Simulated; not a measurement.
In doubt: masses and optical values from hybrid runs of this build are listed as unsure, which bears on the screening that GW takes from such a start.

Rows from a G0W0 calculation on Te2Pt (1T monolayer) (G0W0 on HSE06, plane waves, PAW; PAW set soft_1; 6×6×1 mesh, 363 empty bands, screening to 54 eV, PAW set soft_1 files), in eV. Spin-orbit coupling is left out.

```csv
row,k,band,start,Σx,Σc at the solution,Vxc
A,"(0.000, 0.167, 0.000)",v2,-5.531,-17.297,1.184,-16.254
B,Γ,c1,-2.313,-15.735,-2.688,-19.000
C,"(0.000, 0.167, 0.000)",c1,-3.735,-14.679,-2.320,-17.552
D,Γ,v1,-5.136,-16.008,0.803,-15.296
E,"(0.000, 0.167, 0.000)",v1,-5.380,-14.494,0.933,-13.534
F,"(0.000, 0.167, 0.000)",c2,-2.582,-14.745,-2.780,-18.068
```

Q: Give the quasiparticle energies and the shift of each level.

The quasiparticle equation reads E = start + Σx + Σc(E) − Vxc.

```csv
row,E (eV),shift (eV)
A,-5.390,+0.141
B,-1.737,+0.576
C,-3.181,+0.553
D,-5.044,+0.091
E,-5.406,−0.027
F,-2.039,+0.542
```

Limits: not at the basis limit; coarse mesh for a sheet; no spin polarisation; d states lean on the start; no spin-orbit coupling.

The run (G0W0, HSE06, Te2Pt, 3 atoms, k-mesh 6×6×1, cutoff 420 eV, 363 empty bands, screening cutoff 54 eV, contour deformation) took 8.4 min on 4 threads of Arm Neoverse V1, shared host.

[Paths, hosts, dates, memory and timing lines, banners, echoed tables and standing remarks are left out of the program output.]

[Logs are printed without paths, hosts, clocks, repeated set-up lines and the standing remarks that a program may print on its own settings, such as how far it seeks lower states.]

[Runs of the session that timed out or met a known fault of the program may be left out.]

[Cells called generated may have been cut or substituted from an entry of the Crystallography Open Database or the Materials Project.]

[Hosts, paths, dates, database ids (printed as entryN), source tags and the programs' standing remarks are cut or masked in the printed files.]
